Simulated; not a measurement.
# Cs on Al(100), ontop start, 2x2 cell: work function, bands and core levels, part 4 of 5

Wanted: core-level shifts and unfolded surface bands for Cs on Al(100), ontop start, 2x2 cell. Spin–orbit coupling is left out of the bands throughout.

DFT, PBE, plane-wave PAW, default files, scalar-relativistic.

So far, work function, upper face (eV): step 2 (the clean face) 4.27; step 3 (relaxation) 1.86.

**4. Layer-resolved bands, DOS and potential (continued)**

Maxima picked by a test of local sharpness, so broad peaks and shoulders can be missing; peaks within 0.45 eV of a curve's cut are left out. Valence peaks, by row:

| photon energy (eV) | binding energy (eV) | height (% of the maximum within 13 eV) | main shell | its share (%) |
| --- | --- | --- | --- | --- |
| 21.2 | 10.5 | 100 | Cs 5p | 99.74 |
| 40.8 | 10.5 | 100 | Cs 5p | 98.47 |
| 40.8 | 3.85 | 8.65 | Al 3p | 51.6 |
| 40.8 | 1.55 | 9.726 | Al 3p | 62.83 |
| 40.8 | 0.7 | 10.12 | Al 3p | 65.63 |
| 250 | 23.65 | 30.19 | Cs 5s | 99.43 |
| 250 | 10.5 | 100 | Cs 5p | 94.63 |
| 250 | 8 | 15.41 | Al 3s | 52.01 |
| 250 | 7.2 | 16.44 | Al 3s | 51.5 |
| 250 | 4.85 | 22 | Al 3s | 52.23 |
| 250 | 3.85 | 27.56 | Al 3s | 52.97 |
| 250 | 2.9 | 28.35 | Al 3s | 50.75 |
| 250 | 2.3 | 28.31 | Al 3p | 54.04 |
| 250 | 1.5 | 29.77 | Al 3p | 56.95 |
| 250 | 0.7 | 31.07 | Al 3p | 59.14 |
| 1487 | 23.65 | 23.42 | Cs 5s | 99.71 |
| 1487 | 10.5 | 100 | Cs 5p | 97.44 |
| 1487 | 8.05 | 6.731 | Al 3s | 71.29 |
| 1487 | 7.25 | 6.695 | Al 3s | 75.93 |
| 1487 | 4.85 | 8.451 | Al 3s | 80.85 |
| 1487 | 3.85 | 10.62 | Al 3s | 81.95 |
| 1487 | 2.9 | 10.55 | Al 3s | 80.85 |
| 1487 | 1.5 | 9.976 | Al 3s | 75.37 |
| 1487 | 0.75 | 10.25 | Al 3s | 74.05 |
| 9252 | 23.65 | 42.46 | Cs 5s | 99.87 |
| 9252 | 10.5 | 100 | Cs 5p | 98.45 |
| 9252 | 3.85 | 5.883 | Al 3s | 92.42 |
| 9252 | 2.9 | 5.752 | Al 3s | 92.51 |
| 9252 | 0.75 | 5.372 | Al 3s | 88.91 |

The planar mean, electrostatic potential oscillates, so the rows of the table below give means over windows of 1 Å about each position, cut where the curve ends. Its maxima inside the range that stand out by 2 % of the span (Å: eV): 1.3: 4.32, 8.5: -2.14, 10.5: -2.17, 12.5: -2.03, 14.6: -1.79, 17.2: 2.50. Its minima: 7.5: -5.90, 9.6: -6.10, 11.5: -6.04, 13.6: -6.12, 15.6: -5.90, 19.0: -2.60.

From the Fermi level. The planar mean, electrostatic potential by z; means over each step:

| z (Å) | planar mean, electrostatic potential (eV) |
| --- | --- |
| 0 | 3.40 |
| 1 | 4.05 |
| 2 | 4.32 |
| 3 | 4.32 |
| 4 | 4.31 |
| 5 | 4.20 |
| 6 | 2.88 |
| 7 | -3.84 |
| 8 | -4.60 |
| 9 | -4.61 |
| 10 | -4.77 |
| 11 | -4.48 |
| 12 | -4.78 |
| 13 | -4.42 |
| 14 | -4.88 |
| 15 | -3.90 |
| 16 | -4.60 |
| 17 | 1.66 |
| 18 | 0.277 |
| 19 | -2.34 |
| 20 | -0.149 |
| 21 | 1.35 |
| 22 | 1.70 |
| 23 | 1.82 |
| 24 | 1.85 |
| 25 | 1.93 |
| 26 | 2.61 |

The intensity has structure finer than the step of the table below, so its rows give means over 1 eV, whole bins alone (the curve runs from -25.6 to 1.38 eV). Peaks (eV: height): Al K-beta -0.7: 100.0; Al K-beta, E along x -2.4: 94.5; Al K-beta, E along y -2.4: 94.5; Al K-beta, E along z -0.7: 116; Al L2,3 -4.8: 75.6, -3.9: 99.5, -2.9: 97.2, -0.7: 89.7.

Shapes are the site's partial DOS without matrix elements, which overweights lines from ligand s bands. The intensity by emission energy less the core level's binding energy, zero at the Fermi level; means over each step; values in % of the unpolarised maximum:

| emission energy less the core level's binding energy (eV) | Al K-beta | Al K-beta, E along x | Al K-beta, E along y | Al K-beta, E along z | Al L2,3 |
| --- | --- | --- | --- | --- | --- |
| -25 | 0.198 | 0.159 | 0.159 | 0.274 | 0.0492 |
| -24 | 0.378 | 0.216 | 0.216 | 0.701 | 0.0699 |
| -23 | 0.334 | 0.220 | 0.220 | 0.561 | 0.0699 |
| -22 | 0.239 | 0.214 | 0.214 | 0.287 | 0.0698 |
| -21 | 0.244 | 0.237 | 0.237 | 0.258 | 0.0794 |
| -20 | 0.272 | 0.270 | 0.270 | 0.274 | 0.0925 |
| -19 | 0.311 | 0.313 | 0.313 | 0.308 | 0.110 |
| -18 | 0.364 | 0.368 | 0.368 | 0.356 | 0.133 |
| -17 | 0.435 | 0.441 | 0.441 | 0.423 | 0.164 |
| -16 | 0.533 | 0.540 | 0.540 | 0.516 | 0.210 |
| -15 | 0.672 | 0.683 | 0.683 | 0.651 | 0.280 |
| -14 | 0.888 | 0.901 | 0.901 | 0.860 | 0.400 |
| -13 | 1.26 | 1.28 | 1.28 | 1.23 | 0.640 |
| -12 | 2.10 | 2.11 | 2.11 | 2.08 | 1.36 |
| -11 | 5.79 | 5.63 | 5.63 | 6.10 | 11.3 |
| -10 | 16.2 | 16.2 | 16.2 | 16.1 | 31.1 |
| -9 | 27.7 | 28.9 | 28.9 | 25.5 | 38.5 |
| -8 | 39.3 | 39.9 | 39.9 | 38.3 | 47.9 |
| -7 | 46.9 | 49.4 | 49.4 | 41.8 | 51.1 |
| -6 | 57.1 | 58.3 | 58.3 | 54.8 | 65.5 |
| -5 | 62.1 | 66.3 | 66.3 | 53.7 | 68.1 |
| -4 | 70.2 | 74.7 | 74.7 | 61.1 | 79.6 |
| -3 | 80.8 | 86.0 | 86.0 | 70.4 | 81.6 |
| -2 | 93.2 | 89.9 | 89.9 | 99.8 | 77.5 |
| -1 | 96.4 | 88.2 | 88.2 | 112 | 78.6 |
| 0 | 51.7 | 44.5 | 44.5 | 62.7 | 36.7 |

Window up to 3.1 eV. Shell moments, by row:

| element | shell | occupied states an atom | centre of occupied part (eV) | rms width of occupied part (eV) | centre up to the window's top (eV) | rms width up to the window's top (eV) |
| --- | --- | --- | --- | --- | --- | --- |
| Cs | 5s | 1.963 | -23.65 | 0.107 | -23.65 | 0.107 |
| Cs | 6s | 0.4118 | -1.612 | 2.793 | 0.3982 | 1.842 |
| Cs | 5p | 5.898 | -10.49 | 0.1979 | -10.49 | 0.1979 |
| Cs | 6p* | 1.014 | -2.217 | 2.061 | 1.731 | 1.563 |
| Al | 3s | 0.986 | -4.609 | 2.892 | -2.838 | 3.749 |
| Al | 3p | 2 | -3.936 | 2.777 | -2.044 | 3.503 |

The broadened DOS, unweighted empty DOS by E, zero at the Fermi level; read off at these points:

E (eV), broadened DOS, unweighted empty DOS (states/eV/cell) and a bar:
```
    -0.93        0.0 
    -0.72        0.0 
    -0.62        0.0 
    -0.42        0.3 #
    -0.33        0.7 #
    -0.12        2.9 ######
    -0.03        4.7 #########
     0.07        6.5 #############
     0.17        8.0 ################
     0.38        9.8 ###################
     0.57       10.6 #####################
     0.68       10.8 #####################
     0.88       10.8 #####################
     0.97       10.8 #####################
     1.18       11.3 ######################
     1.38       13.0 ##########################
     1.48       14.0 ############################
     1.68       15.2 ##############################
     1.88       14.2 ############################
     1.98       13.3 ##########################
     2.17       12.3 ########################
     2.27       12.5 #########################
     2.48       13.4 ##########################
```

Recipe: projected DOS times atomic cross section and asymmetry factor (unpolarised light, 60° from the beam), occupied states only, Fermi edge at 77 K, a Lorentzian width of 0.1 eV growing by 0.03 eV per eV of binding energy, and a resolution of 0.35 eV. Each atom is damped by exp[−depth/(λ cos θ)], θ = 30° from the normal, λ from the universal curve. Curves are cut 10 eV under the photon energy, above any shell that the free atom's threshold puts out of reach, or at the lower edge of the window: 11.2 eV at 21.2 eV, 25.6 eV at 40.8 eV, 25.6 eV at 250 eV, 25.6 eV at 1486.7 eV and 25.6 eV at 9251.7 eV. A star in tables and legends marks shells that hold the states left over by the projection (1.4 % of the filled ones), a stand-in for orbitals that the files don't project on. Matrix elements of the solid and inelastic losses aren't modelled, nor non-dipole terms, which matter above 3 keV.

How the area divides among the shells (%):

| shell | 21.2 eV | 40.8 eV | 250 eV | 1486.7 eV | 9251.7 eV |
| --- | --- | --- | --- | --- | --- |
| Cs 5s | 0.0 | 2.4 | 12.5 | 16.4 | 31.0 |
| Cs 5p | 90.2 | 56.7 | 25.7 | 44.8 | 47.1 |
| Al 3s | 5.3 | 17.8 | 31.0 | 31.4 | 20.5 |
| Al 3p | 4.3 | 22.7 | 30.6 | 6.9 | 0.8 |

Regions along c: top from 17.3 to 22.9 Å, middle from 11.6 to 14.8 Å, bottom from 3.5 to 9.2 Å. The top region begins above the slab's first layer, so it holds the added atoms alone, and the space between regions isn't listed.

States with weight above 0.08 nearest the zero at M of the zone, within the window kept, -8.0 to 3.4 eV (levels that the program groups as degenerate share a row):

| E (eV) | weight, total | weight, top | weight, middle | weight, bottom |
| --- | --- | --- | --- | --- |
| -1.30 | 1.00 | 0.00 | 0.39 | 0.18 |
| -1.22 | 1.00 | 0.00 | 0.43 | 0.11 |
| -0.54 | 0.98 | 0.00 | 0.39 | 0.28 |
| -0.36 | 1.99 | 0.01 | 0.45 | 0.64 |
| -0.08 | 1.00 | 0.00 | 0.32 | 0.38 |
| 0.98 | 1.00 | 0.00 | 0.26 | 0.34 |
| 1.25 | 0.80 | 0.02 | 0.19 | 0.22 |
| 1.42 | 0.99 | 0.01 | 0.23 | 0.26 |
| 1.42 | 0.99 | 0.01 | 0.23 | 0.26 |
| 1.46 | 0.18 | 0.01 | 0.04 | 0.07 |

States with weight above 0.08 nearest the zero at Γ of the zone, within the window kept, -8.0 to 3.4 eV (levels that the program groups as degenerate share a row):

| E (eV) | weight, total | weight, top | weight, middle | weight, bottom |
| --- | --- | --- | --- | --- |
| -2.31 | 0.40 | 0.03 | 0.08 | 0.15 |
| -2.23 | 0.59 | 0.04 | 0.13 | 0.22 |
| -0.28 | 0.80 | 0.60 | 0.05 | 0.05 |
| -0.12 | 0.16 | 0.14 | 0.00 | 0.00 |
| 0.79 | 0.86 | 0.30 | 0.11 | 0.14 |
| 1.25 | 0.16 | 0.03 | 0.03 | 0.05 |
| 1.46 | 0.42 | 0.13 | 0.05 | 0.09 |
| 1.74 | 0.44 | 0.15 | 0.01 | 0.02 |
| 2.46 | 0.23 | 0.06 | 0.00 | 0.00 |
| 2.85 | 0.62 | 0.20 | 0.01 | 0.03 |

States with weight above 0.08 nearest the zero at X of the zone, within the window kept, -8.0 to 3.4 eV (levels that the program groups as degenerate share a row):

| E (eV) | weight, total | weight, top | weight, middle | weight, bottom |
| --- | --- | --- | --- | --- |
| -2.23 | 0.20 | 0.01 | 0.04 | 0.05 |
| -1.95 | 0.99 | 0.01 | 0.26 | 0.23 |
| -0.28 | 0.08 | 0.03 | 0.01 | 0.02 |
| -0.15 | 0.50 | 0.04 | 0.11 | 0.15 |
| -0.12 | 0.41 | 0.01 | 0.10 | 0.14 |
| 0.58 | 0.99 | 0.04 | 0.24 | 0.28 |
| 1.36 | 0.49 | 0.12 | 0.07 | 0.17 |
| 1.46 | 0.20 | 0.03 | 0.03 | 0.08 |
| 1.74 | 0.27 | 0.01 | 0.06 | 0.10 |
| 2.29 | 0.96 | 0.10 | 0.18 | 0.38 |

The largest force component on a free atom is 0.103 eV/Å, so the geometry isn't quite at rest for these settings. At the Fermi level the DOS is 11.13 states/eV a cell, and on the broadened curves Al 3p holds 62 % of the total there.

**5. Core levels by total-energy differences**

XPS shifts tell sites apart. Each chosen atom gets a core hole in a self-consistent pass of its own.

Input file input.yaml:

```yaml
crystal:
  lattice:
    - [5.713422792, 0.0, 0.0]
    - [0.0, 5.713422792, 0.0]
    - [0.0, 0.0, 26.53]
  atoms:
    - { symbol: Cs_h, position: [8.39056e-05, 0.0, 0.7119521655] }
    - { symbol: Al_h, position: [4.37367e-05, 0.0, 0.5829750992] }
    - { symbol: Al, position: [0.5000662628, 0.0, 0.5913424452] }
    - { symbol: Al, position: [2.7981e-06, 0.5, 0.5913434194] }
    - { symbol: Al_h, position: [0.4999934057, 0.5, 0.5927303172] }
    - { symbol: Al, position: [0.2529973958, 0.2529810632, 0.5113761294] }
    - { symbol: Al, position: [0.7470292207, 0.2529904189, 0.5113634175] }
    - { symbol: Al, position: [0.2529973958, 0.7470189368, 0.5113761294] }
    - { symbol: Al, position: [0.7470292207, 0.7470095811, 0.5113634175] }
    - { symbol: Al_h, position: [0.0, 0.0, 0.434979269] }
    - { symbol: Al, position: [0.5, 0.0, 0.434979269] }
    - { symbol: Al, position: [0.0, 0.5, 0.434979269] }
    - { symbol: Al, position: [0.5, 0.5, 0.434979269] }
    - { symbol: Al, position: [0.25, 0.25, 0.35883905] }
    - { symbol: Al, position: [0.75, 0.25, 0.35883905] }
    - { symbol: Al, position: [0.25, 0.75, 0.35883905] }
    - { symbol: Al, position: [0.75, 0.75, 0.35883905] }
    - { symbol: Al, position: [0.0, 0.0, 0.282698832] }
    - { symbol: Al, position: [0.5, 0.0, 0.282698832] }
    - { symbol: Al, position: [0.0, 0.5, 0.282698832] }
    - { symbol: Al, position: [0.5, 0.5, 0.282698832] }
kpoints:
  mp_grid: { grid: [8, 8, 1] }
scf:
  occupations: { method: fermi_dirac, width: 0.05 }
  n_extra_bands: 16
hamiltonian:
  xc: pbe
  pseudopotentials: { kind: paw }
output:
  forces: true
  write_potential: true
  volumetric_format: []
  core_levels:
    shells: { Cs_h: "3d", Al_h: "2p" }
    counted_from: fermi_level
    add_spin: false
efield:
  axis: 3
  dipole_correction: true
```

Launch:

```sh
dft run input.yaml --threads 4 --pin off --max-ram 12288MiB --backend cpu --events-out ev --progress --plain --runs-dir out
```

Numbers of over 12 decimals in the logs are rounded to 6 here.

The log of the run:

```text
[...]
Crystal: 21 atoms, lattice volume = 866.024 Å³
Basis set: ecut = 420 eV, 17021 PW (Γ), exchange–correlation on 80×80×360 points (8 copies of the dense FFT grid, shifted against one another)
Bands: 51, of which v1, the nominal top of the filled ones, is band 35 counted from 1 (34 counted from 0)
Symmetry: 2 space group operations
[...]
k-points: 25 of 64 (time reversal used)
[...]
SCF iter   1: F=—  HF=-16417.737631 eV  |F-HF|=—  |Δ(HF+E_count)|=         —  Δρ=1.48e-3  dr2=8.29e-1  ethr=1.77e-3  p=0.473 e·Å  D=9.87e-2 V/Å  ΔV_dip=-2.62 eV  dr2_dipole=1.18e-2  V_vac-E_F(+/−)=1.50/4.13 eV  ⟨swp⟩=18.8  Hψ=11289  notcnv=0  defer=12
[...]
SCF iter   9: F=-16417.706717 eV  HF=-16417.706717 eV  |F-HF|=1.58e-8  |Δ(HF+E_count)|=   6.72e-8  Δρ=6.09e-7  dr2=2.58e-8  ethr=1.45e-10  p=0.445 e·Å  D=9.29e-2 V/Å  ΔV_dip=-2.46 eV  dr2_dipole=9.56e-9  V_vac-E_F(+/−)=1.86/4.32 eV  ⟨swp⟩=31.4  Hψ=12454  notcnv=0
[...]
SCF 1 converged in 9 iterations: F = -16417.706717 eV  dr2 = 2.58e-8
[...]
── core hole 1/4: 3d of Cs_h 0 ──
── 3d of Cs_h 0: 725.782 eV over the cell without the hole, in 18 iterations ──
── core hole 2/4: 2p of Al_h 1 ──
── 2p of Al_h 1: 72.644 eV over the cell without the hole, in 16 iterations ──
── core hole 3/4: 2p of Al_h 4 ──
── 2p of Al_h 4: 72.897 eV over the cell without the hole, in 17 iterations ──
── core hole 4/4: 2p of Al_h 9 ──
── 2p of Al_h 9: 72.912 eV over the cell without the hole, in 16 iterations ──
SCF converged after 9 iterations
Free energy (F): -16417.706717 eV
[...]
Internal energy: -16417.613219 eV  (E = F + TS)
E sigma→0 (E₀):  -16417.659968 eV
Entropy (-TS):   -0.093498 eV (-4.452 meV/atom)
Fermi energy:    1.788766 eV
Dipole field:    D = 0.092941 V/Å  (p = 0.444810 e·Å, saw-weighted, corrected)
Work function:   Φ+ = 1.8560 eV (in doubt: plateau slope 1.5e-2 eV/Å)   Φ− = 4.3251 eV
[...]
--- Forces (eV/Å), atoms counted from 1 ---
  atom   1  Cs_h     0.00002677     0.00000000     0.00321792
  atom   2  Al_h    -0.00056653     0.00000000    -0.05159881
  atom   3  Al      -0.00013560     0.00000000    -0.03542055
  atom   4  Al      -0.00026932     0.00000000    -0.03545000
  atom   5  Al_h     0.00037855     0.00000000    -0.03116322
  atom   6  Al      -0.01652589    -0.01641346     0.10156763
  atom   7  Al       0.01671016    -0.01692500     0.10305212
  atom   8  Al      -0.01652589     0.01641346     0.10156763
  atom   9  Al       0.01671016     0.01692500     0.10305212
  atom  10  Al_h     0.00027140     0.00000000     0.08457012
  atom  11  Al      -0.00021486     0.00000000     0.01808805
  atom  12  Al       0.00043647     0.00000000     0.01804937
  atom  13  Al      -0.00031811     0.00000000    -0.05591673
  atom  14  Al       0.01275706     0.01276885     0.04842125
  atom  15  Al      -0.01275667     0.01275023     0.04843966
  atom  16  Al       0.01275706    -0.01276885     0.04842125
  atom  17  Al      -0.01275667    -0.01275023     0.04843966
  atom  18  Al      -0.00002402     0.00000000    -0.13717789
  atom  19  Al       0.00003417     0.00000000    -0.12840972
  atom  20  Al       0.00000520     0.00000000    -0.12840913
  atom  21  Al       0.00000659     0.00000000    -0.12387990
  max |Σ_I F_I| component: 5.39e-4 eV/Å
--- Band table (eV; the first three rows and the last of 25) ---
  k-point 0: bands = [... 31 lower, 0.5714, 1.2451, 1.4274, 1.4274, 1.5083, 1.6366, 1.6723, 1.7085, ... 12 higher]
  k-point 1: bands = [... 31 lower, 0.9278, 0.9992, 1.1816, 1.2480, 1.5932, 1.7232, 1.9382, 2.2957, ... 12 higher]
  k-point 2: bands = [... 31 lower, 0.3533, 1.6947, 1.7977, 1.8588, 1.9437, 2.1106, 2.2340, 2.3480, ... 12 higher]
  k-point 24: bands = [... 31 lower, 1.6839, 2.1154, 2.1155, 2.1534, 2.1789, 2.6778, 2.7101, 2.7101, ... 12 higher]
--- Core levels from the Fermi level (as output.core_levels.counted_from types it; a hole's nearest image at 5.7 Å) ---
  the holes have no spin, as output.core_levels.add_spin types it
  atom         alike  shell      binding/eV   shift/eV difference/eV images/eV   SCF
  Cs_h 0           1     3d         725.782     +0.000       725.782         –    18
  Al_h 1           1     2p          72.644     +0.000        72.644         –    16
  Al_h 4           1     2p          72.897     +0.253        72.897         –    17
  Al_h 9           1     2p          72.912     +0.269        72.912         –    16
  the dataset of Cs_h with a 3d hole: scattering error 0.006 eV; free atom: scalar-relativistic, large and small components
  the two lines of Cs_h's 3d: 3d3/2 +8.338 eV and 3d5/2 -5.559 eV off its levels, 2 : 3 in strength
  the dataset of Al_h with a 2p hole: scattering error 0.001 eV (0.004 eV in the local channel); free atom: scalar-relativistic, large and small components
  the two lines of Al_h's 2p: 2p1/2 +0.276 eV and 2p3/2 -0.138 eV off its levels, 1 : 2 in strength
```

Run time: 5.2 min. Hardware: 4 threads of Intel Xeon 6975P-C (Granite Rapids), shared host; peak memory 2.1 GiB; 20 min of CPU time.

Levels are total-energy differences with one electron taken from the core. The electron goes to the Fermi level, so the difference is a binding energy from E_F. The hole's nearest image is 5.7 Å away, and the holes carry no spin, so absolute levels are rough.

| atom | region | shell | level (eV) | shift (eV) | potential at nucleus, shift (V) | j lines (eV) | doubts |
| --- | --- | --- | --- | --- | --- | --- | --- |
| Cs1 | adsorbate | 3d | 725.78 | - | +0.00 | 734.12 / 720.22 | - |
| Al2 | layer 1 | 2p | 72.64 | -0.27 | -0.25 | 72.92 / 72.51 | - |
| Al5 | layer 1 | 2p | 72.90 | -0.02 | +0.16 | 73.17 / 72.76 | - |
| Al10 | layer 3 | 2p | 72.91 | +0.00 | +0.00 | 73.19 / 72.77 | - |

Levels of p, d and f shells are means over their two j lines, weighted by degeneracy; the splitting comes from the atom's own solve. Shifts count from the last listed atom of each element. A higher potential at the nucleus binds core electrons more tightly, so that column is a rough initial-state shift.

The Al 2p lines of the listed atoms alone (other atoms of the cell aren't counted), as Gaussians 0.5 eV wide, no depth weighting. Table of intensity by Al 2p level; read off at these points:

| Al 2p level (eV) | intensity (%) |
| --- | --- |
| 71.60 | 0.00382 |
| 71.70 | 0.0253 |
| 71.80 | 0.137 |
| 71.90 | 0.589 |
| 72.00 | 2.07 |
| 72.10 | 5.88 |
| 72.20 | 13.8 |
| 72.30 | 27.1 |
| 72.40 | 45.4 |
| 72.50 | 66.2 |
| 72.60 | 85.3 |
| 72.70 | 97.6 |
| 72.76 | 100.0 |
| 72.80 | 99.3 |
| 72.90 | 91.0 |
| 73.00 | 77.3 |
| 73.10 | 62.7 |
| 73.20 | 48.6 |
| 73.30 | 34.7 |
| 73.40 | 21.7 |
| 73.50 | 11.4 |
| 73.60 | 4.90 |
| 73.70 | 1.71 |
| 73.80 | 0.484 |
| 73.90 | 0.109 |
| 74.00 | 0.0200 |
| 74.10 | 0.00291 |

(Continued in part 5 of 5.)

[Logs are printed without paths, hosts, clocks, repeated set-up lines and the standing remarks that a program may print on its own settings, such as how far it seeks lower states.]

[Hosts, paths, dates, database ids (printed as entryN), source tags and the programs' standing remarks are cut or masked in the printed files.]

[Maps of the electrostatic potential energy from the program leave out the sawtooth potential of an applied field or a dipole correction, so their vacuum need not be flat; work functions include it.]
